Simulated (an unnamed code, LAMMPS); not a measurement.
# Mg2+ TFSI- in gamma-butyrolactone at 470 K (110 atoms): a short ab initio trajectory, part 2 of 3

Wanted: a short trajectory of Mg2+ TFSI- in gamma-butyrolactone at 470 K (110 atoms) with its pair distributions.

unnamed code; Kohn-Sham DFT, PBE+D4, PAW (set soft_2), plane waves.

The cell: 4 N, 8 S, 24 O, 24 C, 24 F, 24 H and 2 Mg. The network of contacts between molecules at the start is that of the classical potential that made the cell. The density was typed from a rule of thumb and may lie off the real one at this temperature. The Brillouin zone is sampled at Γ only, in a cell whose shortest periodic width is 12 Å.

So far. Step 3 (Single point at the start): Neighbours are counted within 1.85 Å (C-C), 1.62 Å (C-F), 1.34 Å (C-H), 1.73 Å (C-O), 2.21 Å (C-S), 1.93 Å (O-S), 2.62 Å (O-Mg), 2.02 Å (S-N).

## (4) Dynamics started at 470 K

Without a thermostat the total energy must stay constant, which tests forces and time step. The time step is 0.5 fs, short enough for the stretching of bonds to hydrogen.

input.yaml reads:

```yaml
crystal:
  lattice:
    - [11.87194, 0.0, 0.0]
    - [0.0, 11.87194, 0.0]
    - [0.0, 0.0, 11.87194]
  atoms:
    [... the 110 atom lines of step 3 ...]
kpoints:
  mp_grid: { grid: [1, 1, 1] }
hamiltonian:
  xc: pbe
  dispersion: d4
scf:
  occupations: { method: fermi_dirac, width: 0.025 }
output:
  forces: true
md:
  timestep: 0.5
  n_steps: 260
  ensemble: nve
  temperature: 470
  initial_velocities: maxwell_boltzmann
  seed: 2834
```

The run is started by

```sh
$ dft run input.yaml --threads 4 --pin off --max-ram 8192MiB --backend cpu --events-out ev --progress --plain --runs-dir out
```

Numbers of over 12 decimals in the logs are rounded to 6 here.

What it wrote:

```text
Warning: md: disabling space-group detection — thermal motion breaks the input geometry's symmetry, so no spatial operation reduces the k-mesh or symmetrises the density; time reversal is kept, so that k and −k are solved as one point where they differ and the mesh holds both, and exact exchange and, on two spinor components, a DFT+U term hold to it where the run has them: [...]
[...]
Crystal: 110 atoms, lattice volume = 1673.266 Å³
Basis set: ecut = 420 eV, 32675 PW (Γ), exchange–correlation on 160×160×160 points (8 copies of the dense FFT grid, shifted against one another)
Bands: 370, of which v1, the nominal top of the filled ones, is band 260 counted from 1 (259 counted from 0)
Symmetry: 1 space group operations
k-points: 1
[...]
SCF iter   1: F=—  HF=-51995.609300 eV  |F-HF|=—  |Δ(HF+E_count)|=         —  Δρ=6.45e-3  dr2=7.47e-1  ethr=1.77e-3  ⟨swp⟩=6.0  Hψ=1565  notcnv=0  defer=95
[...]
SCF iter  10: F=-51995.376830 eV  HF=-51995.376830 eV  |F-HF|=1.60e-10  |Δ(HF+E_count)|=   2.11e-8  Δρ=1.15e-6  dr2=1.58e-8  ethr=1.92e-11  ⟨swp⟩=4.0  Hψ=1121  notcnv=0
SCF 1 converged in 10 iterations: F = -51995.376830 eV  dr2 = 1.58e-8
[...]
md step     0: t =     0.00 fs  T =   470.0 K  F+E_penalty+E_count = -51995.37682965 eV  E_kin = 6.621990 eV  conserved = -51988.75483991 eV  (10 SCF iters)
[... from here on, the SCF cycles and remarks between the steps are left out ...]
md step     1: t =     0.50 fs  T =   472.1 K  F+E_penalty+E_count = -51995.40524128 eV  E_kin = 6.650983 eV  conserved = -51988.75425787 eV  (8 SCF iters, 21 dispersion substeps)
md step     2: t =     1.00 fs  T =   473.2 K  F+E_penalty+E_count = -51995.42088258 eV  E_kin = 6.667777 eV  conserved = -51988.75310551 eV  (8 SCF iters, 21 dispersion substeps)
md step     3: t =     1.50 fs  T =   474.8 K  F+E_penalty+E_count = -51995.44121127 eV  E_kin = 6.689293 eV  conserved = -51988.75191836 eV  (8 SCF iters, 21 dispersion substeps)
md step     4: t =     2.00 fs  T =   477.9 K  F+E_penalty+E_count = -51995.48470798 eV  E_kin = 6.733532 eV  conserved = -51988.75117623 eV  (8 SCF iters, 21 dispersion substeps)
md step     5: t =     2.50 fs  T =   483.5 K  F+E_penalty+E_count = -51995.56306226 eV  E_kin = 6.811839 eV  conserved = -51988.75122352 eV  (5 SCF iters, 21 dispersion substeps)
md step     6: t =     3.00 fs  T =   491.4 K  F+E_penalty+E_count = -51995.67570083 eV  E_kin = 6.923614 eV  conserved = -51988.75208685 eV  (4 SCF iters, 21 dispersion substeps)
md step     7: t =     3.50 fs  T =   500.8 K  F+E_penalty+E_count = -51995.80944529 eV  E_kin = 7.056100 eV  conserved = -51988.75334513 eV  (4 SCF iters, 21 dispersion substeps)
md step     8: t =     4.00 fs  T =   510.3 K  F+E_penalty+E_count = -51995.94481565 eV  E_kin = 7.190431 eV  conserved = -51988.75438427 eV  (4 SCF iters, 21 dispersion substeps)
md step     9: t =     4.50 fs  T =   518.8 K  F+E_penalty+E_count = -51996.06509215 eV  E_kin = 7.310205 eV  conserved = -51988.75488724 eV  (4 SCF iters, 23 dispersion substeps)
md step    10: t =     5.00 fs  T =   525.7 K  F+E_penalty+E_count = -51996.16124055 eV  E_kin = 7.406219 eV  conserved = -51988.75502197 eV  (8 SCF iters, 23 dispersion substeps)
md step    11: t =     5.50 fs  T =   530.5 K  F+E_penalty+E_count = -51996.22993595 eV  E_kin = 7.474756 eV  conserved = -51988.75518035 eV  (4 SCF iters, 23 dispersion substeps)
md step    12: t =     6.00 fs  T =   533.2 K  F+E_penalty+E_count = -51996.26822399 eV  E_kin = 7.512650 eV  conserved = -51988.75557401 eV  (4 SCF iters, 23 dispersion substeps)
md step    13: t =     6.50 fs  T =   533.4 K  F+E_penalty+E_count = -51996.27069245 eV  E_kin = 7.514710 eV  conserved = -51988.75598221 eV  (4 SCF iters, 23 dispersion substeps)
md step    14: t =     7.00 fs  T =   530.7 K  F+E_penalty+E_count = -51996.23279987 eV  E_kin = 7.476967 eV  conserved = -51988.75583269 eV  (4 SCF iters, 23 dispersion substeps)
md step    15: t =     7.50 fs  T =   525.5 K  F+E_penalty+E_count = -51996.15900555 eV  E_kin = 7.404355 eV  conserved = -51988.75465046 eV  (4 SCF iters, 23 dispersion substeps)
md step    16: t =     8.00 fs  T =   519.3 K  F+E_penalty+E_count = -51996.06911422 eV  E_kin = 7.316500 eV  conserved = -51988.75261382 eV  (4 SCF iters, 23 dispersion substeps)
md step    17: t =     8.50 fs  T =   514.2 K  F+E_penalty+E_count = -51995.99484849 eV  E_kin = 7.244125 eV  conserved = -51988.75072391 eV  (4 SCF iters, 23 dispersion substeps)
md step    18: t =     9.00 fs  T =   512.1 K  F+E_penalty+E_count = -51995.96474490 eV  E_kin = 7.214563 eV  conserved = -51988.75018155 eV  (4 SCF iters, 23 dispersion substeps)
md step    19: t =     9.50 fs  T =   513.5 K  F+E_penalty+E_count = -51995.98671729 eV  E_kin = 7.235367 eV  conserved = -51988.75135066 eV  (4 SCF iters, 23 dispersion substeps)
md step    20: t =    10.00 fs  T =   517.4 K  F+E_penalty+E_count = -51996.04281440 eV  E_kin = 7.289390 eV  conserved = -51988.75342441 eV  (8 SCF iters, 23 dispersion substeps)
md step    21: t =    10.50 fs  T =   521.4 K  F+E_penalty+E_count = -51996.10082894 eV  E_kin = 7.345638 eV  conserved = -51988.75519076 eV  (4 SCF iters, 23 dispersion substeps)
md step    22: t =    11.00 fs  T =   523.5 K  F+E_penalty+E_count = -51996.13217940 eV  E_kin = 7.376206 eV  conserved = -51988.75597334 eV  (4 SCF iters, 23 dispersion substeps)
md step    23: t =    11.50 fs  T =   522.9 K  F+E_penalty+E_count = -51996.12264342 eV  E_kin = 7.366803 eV  conserved = -51988.75584060 eV  (4 SCF iters, 23 dispersion substeps)
md step    24: t =    12.00 fs  T =   519.3 K  F+E_penalty+E_count = -51996.07229985 eV  E_kin = 7.317095 eV  conserved = -51988.75520513 eV  (4 SCF iters, 23 dispersion substeps)
[...]
md step   253: t =   126.50 fs  T =   617.0 K  F+E_penalty+E_count = -51997.44538699 eV  E_kin = 8.693080 eV  conserved = -51988.75230692 eV  (4 SCF iters, 25 dispersion substeps)
md step   254: t =   127.00 fs  T =   615.5 K  F+E_penalty+E_count = -51997.42562708 eV  E_kin = 8.671990 eV  conserved = -51988.75363685 eV  (4 SCF iters, 25 dispersion substeps)
md step   255: t =   127.50 fs  T =   613.6 K  F+E_penalty+E_count = -51997.40035229 eV  E_kin = 8.645507 eV  conserved = -51988.75484496 eV  (4 SCF iters, 25 dispersion substeps)
md step   256: t =   128.00 fs  T =   610.0 K  F+E_penalty+E_count = -51997.35017442 eV  E_kin = 8.594540 eV  conserved = -51988.75563460 eV  (4 SCF iters, 25 dispersion substeps)
md step   257: t =   128.50 fs  T =   603.7 K  F+E_penalty+E_count = -51997.26184430 eV  E_kin = 8.506024 eV  conserved = -51988.75582043 eV  (4 SCF iters, 23 dispersion substeps)
md step   258: t =   129.00 fs  T =   594.5 K  F+E_penalty+E_count = -51997.13158527 eV  E_kin = 8.376320 eV  conserved = -51988.75526521 eV  (4 SCF iters, 23 dispersion substeps)
md step   259: t =   129.50 fs  T =   583.0 K  F+E_penalty+E_count = -51996.96734968 eV  E_kin = 8.213395 eV  conserved = -51988.75395423 eV  (4 SCF iters, 23 dispersion substeps)
md step   260: t =   130.00 fs  T =   570.4 K  F+E_penalty+E_count = -51996.78903614 eV  E_kin = 8.036978 eV  conserved = -51988.75205807 eV  (8 SCF iters, 23 dispersion substeps)
SCF converged after 8 iterations
Free energy (F): -51996.789036 eV
[...]
Internal energy: -51996.789036 eV  (E = F + TS)
E sigma→0 (E₀):  -51996.789036 eV
Fermi energy:    1.301371 eV
[...]
--- Forces (eV/Å), atoms counted from 1 ---
  atom   1  N     -0.75336953    -0.59352123    -0.87203183
  atom   2  S      2.26196092    -0.69645476    -0.15348372
  atom   3  O     -3.13786127     1.16183791    -0.24696554
  atom   4  O     -0.09581601    -0.05799952     0.44684540
  atom   5  C     -0.31223531     1.99487238    -1.32514030
  atom   6  F     -0.24096709    -0.24637921     0.65318858
  atom   7  F      1.06864619    -0.65394558     0.42277817
  atom   8  F     -0.03810442    -0.41724362     0.21966461
  atom   9  S     -0.37472838     6.11565508    -4.16706923
  atom  10  O     -0.37743545    -0.64220035    -0.09213544
  atom  11  O      1.52714380    -4.00006768     5.75533161
  atom  12  C     -0.78240402     0.74996471    -1.38699317
  atom  13  F     -1.11366453    -0.50239240    -0.00161129
  atom  14  F      0.20828948    -1.37117128     0.98866741
[...]
atom 109  Mg     0.09616293    -0.19785556     0.07679652
  atom 110  Mg    -0.40649145    -0.39611294     0.56799825
  max |Σ_I F_I| component: 9.38e-5 eV/Å
--- MD trajectory: 260 steps, t = 0.0 → 130.0 fs ---
  final state: T = 570.4 K   F+E_penalty+E_count = -51996.78903614 eV   E_kin = 8.036978 eV
  conserved energy: peak-to-peak 9.954e-3 eV (9.049e-5 eV/atom) over 130.0 fs
```

The job ended after 35 min (4 threads of Intel Xeon 6975P-C (Granite Rapids), shared host; peak memory 2.4 GiB; 2.2 h of CPU time).

The program notes that it switched symmetry off.

Rows from the run:

```csv
time (fs),T (K),potential (meV/atom),conserved (meV/atom)
0.0,470,0.0,0.00
8.5,514,-5.6,0.04
17.5,491,-2.7,-0.01
26.0,556,-11.0,0.03
34.5,565,-12.1,0.01
43.5,584,-14.6,0.00
52.0,591,-15.4,0.01
60.5,596,-16.1,0.01
69.5,573,-13.1,0.04
78.0,593,-15.7,0.00
86.5,555,-10.8,0.04
95.5,570,-12.8,0.00
104.0,608,-17.7,0.03
112.5,561,-11.6,0.00
121.5,616,-18.7,0.02
130.0,570,-12.8,0.03
```

Mean square displacement from the first frame to the last: N 0.34 Å², S 0.18 Å², O 0.50 Å², C 0.32 Å², F 0.47 Å², H 1.3 Å², Mg 0.044 Å².

The mean square displacement by time lag:

```csv
time lag (fs),C (Å²),F (Å²),H (Å²),Mg (Å²),N (Å²),O (Å²),S (Å²)
0.5,2.9e-5,2.0e-5,2.9e-4,5.5e-6,3.2e-5,2.5e-5,1.3e-5
3.0,0.00101,7.0e-4,0.00951,2.0e-4,0.00113,9.0e-4,4.6e-4
5.5,0.00321,0.00231,0.0262,6.4e-4,0.00372,0.00295,0.00148
8.5,0.00690,0.00536,0.0464,0.00148,0.00842,0.00674,0.00325
11.0,0.0104,0.00873,0.0623,0.00242,0.0133,0.0108,0.00501
13.5,0.0138,0.0127,0.0778,0.00356,0.0187,0.0154,0.00688
16.5,0.0173,0.0182,0.0902,0.00514,0.0254,0.0216,0.00916
19.0,0.0197,0.0233,0.0926,0.00662,0.0310,0.0272,0.0111
22.0,0.0222,0.0299,0.0936,0.00857,0.0378,0.0346,0.0135
24.5,0.0243,0.0357,0.100,0.0103,0.0436,0.0414,0.0158
27.0,0.0265,0.0419,0.112,0.0121,0.0496,0.0488,0.0183
30.0,0.0296,0.0497,0.127,0.0144,0.0574,0.0585,0.0217
32.5,0.0328,0.0565,0.141,0.0163,0.0644,0.0673,0.0248
35.0,0.0366,0.0636,0.159,0.0182,0.0720,0.0766,0.0282
38.0,0.0419,0.0725,0.181,0.0204,0.0819,0.0883,0.0323
40.5,0.0466,0.0800,0.193,0.0223,0.0906,0.0983,0.0357
43.5,0.0526,0.0894,0.204,0.0244,0.102,0.111,0.0397
46.0,0.0575,0.0973,0.217,0.0262,0.111,0.121,0.0429
48.5,0.0623,0.106,0.233,0.0279,0.121,0.132,0.0461
51.5,0.0678,0.116,0.254,0.0299,0.133,0.145,0.0500
54.0,0.0724,0.125,0.272,0.0315,0.143,0.156,0.0535
56.5,0.0772,0.134,0.294,0.0331,0.153,0.168,0.0572
59.5,0.0834,0.145,0.323,0.0348,0.166,0.182,0.0620
62.0,0.0891,0.155,0.345,0.0362,0.177,0.195,0.0661
65.0,0.0967,0.168,0.367,0.0377,0.190,0.210,0.0711
```

The drift taken off is the plain mean over atoms, not the centre of mass, so with hydrogen in the cell the heavy atoms' values at short lags are too large.

Over the second half of 130 fs the temperature averages 585 K with swings of 25 K r.m.s. The conserved energy stays within 0.090 meV/atom, peak to peak. From first frame to last H has the largest mean square displacement, 1.3 Å² at the end; the farthest move is 2.03 Å. The mean temperature of 585 K lies well off the 470 K of the input: without a thermostat, the energy that the start releases heats the cell. The run spans 0.13 ps, too short for its means to be equilibrium values.

## (5) Distances and neighbours late in the run

The g(r) is a mean over the second half; what follows it is taken at the last frame.

Bonds before and after, by the cutoffs listed below:

| pair | bonds before | bonds after | mean before (Å) | mean after (Å) | spread before (Å) | spread after (Å) |
| --- | --- | --- | --- | --- | --- | --- |
| C-C | 12 | 12 | 1.491 | 1.558 | 0.035 | 0.063 |
| C-F | 24 | 24 | 1.363 | 1.349 | 0.033 | 0.041 |
| C-H | 24 | 24 | 1.104 | 1.107 | 0.030 | 0.035 |
| C-O | 12 | 12 | 1.336 | 1.364 | 0.077 | 0.111 |
| C-S | 8 | 8 | 1.823 | 1.926 | 0.038 | 0.064 |
| O-S | 16 | 16 | 1.458 | 1.446 | 0.025 | 0.034 |
| O-Mg | 12 | 12 | 2.037 | 2.091 | 0.093 | 0.118 |
| S-N | 8 | 8 | 1.572 | 1.568 | 0.030 | 0.048 |

Density 1.50 g/cm³, 15.21 Å³ an atom.

Mean of 15 frames. Pair distribution functions g(r), in bins of 0.2 Å:

| r (Å) | total | C-C | C-F | C-H | C-O | C-S | C-N |
| --- | --- | --- | --- | --- | --- | --- | --- |
| 1.00 | 1.10 | 0.00 | 0.00 | 11.53 | 0.00 | 0.00 | 0.00 |
| 1.20 | 1.57 | 0.00 | 1.85 | 11.41 | 3.26 | 0.00 | 0.00 |
| 1.40 | 2.50 | 3.02 | 13.53 | 0.00 | 3.71 | 0.00 | 0.00 |
| 1.60 | 1.01 | 8.81 | 0.00 | 0.00 | 0.78 | 0.00 | 0.00 |
| 1.80 | 0.42 | 0.00 | 0.00 | 0.00 | 0.00 | 2.54 | 0.00 |
| 2.00 | 0.69 | 0.00 | 0.00 | 1.58 | 0.00 | 4.80 | 0.00 |
| 2.20 | 1.58 | 0.85 | 0.00 | 6.98 | 0.10 | 0.10 | 0.00 |
| 2.40 | 1.02 | 3.86 | 0.00 | 1.08 | 2.06 | 0.00 | 0.00 |
| 2.60 | 1.02 | 0.19 | 0.00 | 0.10 | 1.74 | 0.00 | 1.47 |
| 2.80 | 0.98 | 0.00 | 0.11 | 0.49 | 1.07 | 0.00 | 3.36 |
| 3.00 | 1.02 | 0.00 | 0.37 | 1.36 | 0.22 | 0.00 | 1.69 |
| 3.20 | 0.98 | 0.01 | 0.67 | 1.90 | 0.86 | 0.00 | 0.37 |
| 3.40 | 0.79 | 0.05 | 0.65 | 1.03 | 0.94 | 0.06 | 0.00 |
| 3.60 | 0.73 | 0.07 | 0.95 | 0.45 | 1.39 | 0.41 | 0.00 |
| 3.80 | 0.83 | 0.29 | 1.07 | 0.59 | 0.91 | 0.25 | 0.38 |
| 4.00 | 0.86 | 0.65 | 1.11 | 0.37 | 0.99 | 0.64 | 0.63 |
| 4.20 | 0.93 | 0.95 | 1.08 | 0.49 | 0.73 | 1.47 | 0.32 |
| 4.40 | 0.94 | 1.04 | 1.03 | 0.59 | 0.80 | 1.51 | 0.47 |
| 4.60 | 0.93 | 0.82 | 0.84 | 0.61 | 1.12 | 1.45 | 1.21 |
| 4.80 | 0.98 | 0.83 | 0.90 | 0.89 | 0.88 | 1.26 | 0.73 |
| 5.00 | 1.04 | 1.07 | 0.91 | 0.82 | 1.18 | 1.09 | 0.69 |
| 5.20 | 1.04 | 1.23 | 1.31 | 0.83 | 1.12 | 1.42 | 0.65 |
| 5.40 | 1.06 | 1.04 | 1.07 | 1.16 | 1.15 | 0.97 | 2.08 |
| 5.60 | 1.05 | 0.92 | 1.15 | 0.98 | 0.99 | 1.08 | 1.66 |
| 5.80 | 1.06 | 1.34 | 1.17 | 0.88 | 1.05 | 1.04 | 2.13 |

Bonds by pair of elements; cutoffs follow the first minimum of g(r), held within bounds set by covalent radii, and pairs that aren't listed don't count as bonded:

| pair A-B | cutoff (Å) | bonds | mean length (Å) | spread (Å) | shortest (Å) | B about A | A about B |
| --- | --- | --- | --- | --- | --- | --- | --- |
| C-C | 1.85 | 12 | 1.56 | 0.063 | 1.45 | 1 | 1 |
| C-F | 1.62 | 24 | 1.35 | 0.041 | 1.29 | 1 | 1 |
| C-H | 1.34 | 24 | 1.11 | 0.035 | 1.04 | 1 | 1 |
| C-O | 1.73 | 12 | 1.36 | 0.111 | 1.22 | 0.5 | 0.5 |
| C-S | 2.21 | 8 | 1.93 | 0.064 | 1.84 | 0.333 | 1 |
| O-S | 1.98 | 16 | 1.45 | 0.034 | 1.37 | 0.667 | 2 |
| O-Mg | 2.75 | 12 | 2.09 | 0.118 | 1.97 | 0.5 | 6 |
| S-N | 2.12 | 8 | 1.57 | 0.048 | 1.50 | 1 | 2 |

How many atoms have how many bonded neighbours:

| element | mean | 1 | 2 | 3 | 4 | 6 |
| --- | --- | --- | --- | --- | --- | --- |
| C | 3.83 | 0 | 0 | 4 | 20 | 0 |
| F | 1 | 24 | 0 | 0 | 0 | 0 |
| H | 1 | 24 | 0 | 0 | 0 | 0 |
| Mg | 6 | 0 | 0 | 0 | 0 | 2 |
| N | 2 | 0 | 4 | 0 | 0 | 0 |
| O | 1.67 | 8 | 16 | 0 | 0 | 0 |
| S | 4 | 0 | 0 | 0 | 8 | 0 |

Bond angles, per cent of each kind in bins of 5°:

| angle (°) | C-C-H | O-Mg-O | F-C-S | F-C-F | N-S-O |
| --- | --- | --- | --- | --- | --- |
| 75–80 | 0.0 | 3.3 | 0.0 | 0.0 | 0.0 |
| 80–85 | 0.0 | 23.3 | 0.0 | 0.0 | 0.0 |
| 85–90 | 0.0 | 13.3 | 0.0 | 0.0 | 0.0 |
| 90–95 | 0.0 | 16.7 | 0.0 | 0.0 | 0.0 |
| 95–100 | 2.5 | 16.7 | 4.2 | 0.0 | 0.0 |
| 100–105 | 5.0 | 6.7 | 16.7 | 16.7 | 6.2 |
| 105–110 | 15.0 | 0.0 | 33.3 | 54.2 | 18.8 |
| 110–115 | 47.5 | 0.0 | 12.5 | 29.2 | 50.0 |
| 115–120 | 22.5 | 0.0 | 25.0 | 0.0 | 18.8 |
| 120–125 | 5.0 | 0.0 | 8.3 | 0.0 | 6.2 |
| 125–130 | 2.5 | 0.0 | 0.0 | 0.0 | 0.0 |
| 130–135 | 0.0 | 0.0 | 0.0 | 0.0 | 0.0 |
| 135–140 | 0.0 | 0.0 | 0.0 | 0.0 | 0.0 |
| 140–145 | 0.0 | 0.0 | 0.0 | 0.0 | 0.0 |
| 145–150 | 0.0 | 0.0 | 0.0 | 0.0 | 0.0 |
| 150–155 | 0.0 | 0.0 | 0.0 | 0.0 | 0.0 |
| 155–160 | 0.0 | 0.0 | 0.0 | 0.0 | 0.0 |
| 160–165 | 0.0 | 3.3 | 0.0 | 0.0 | 0.0 |
| 165–170 | 0.0 | 3.3 | 0.0 | 0.0 | 0.0 |
| 170–175 | 0.0 | 6.7 | 0.0 | 0.0 | 0.0 |
| 175–180 | 0.0 | 6.7 | 0.0 | 0.0 | 0.0 |

Bond angles (no mean is given where the spread exceeds 20°):

| angle | count | mean (°) | spread (°) |
| --- | --- | --- | --- |
| C-C-H | 40 | 113 | 5.3 |
| O-Mg-O | 30 | - | - |
| F-C-S | 24 | 110 | 6.4 |
| F-C-F | 24 | 108 | 3.2 |
| N-S-O | 16 | 113 | 3.7 |

Bond length by coordination (bonds to H left out):

```
element  coordination  atoms  mean bond length (Å)
      C             3      4                  1.36
      C             4     20                  1.52
      O             1      8                  1.45
      O             2     16                  1.66
```

Rings of the network by King's shortest-path rule, up to 12 atoms, one path for each pair of neighbours; H, halogens, alkali and alkaline-earth atoms are left out, and the last column divides by all other atoms, bonded or not:

```csv
ring size (atoms),rings,per network atom
5,4,0.067
```

Counting bonds as in the table, 83 % of C atoms have 4, all F atoms have 1, all H atoms have 1 and all Mg atoms have 6 bonded neighbours. The C-C-H angle averages 113° with a spread of 5°. All rings counted have 5 atoms.

[end of part 2 of 3]

[Logs are printed without paths, hosts, clocks, repeated set-up lines and the standing remarks that a program may print on its own settings, such as how far it seeks lower states.]

[Hosts, paths, dates, database ids (printed as entryN), source tags and the programs' standing remarks are cut or masked in the printed files.]
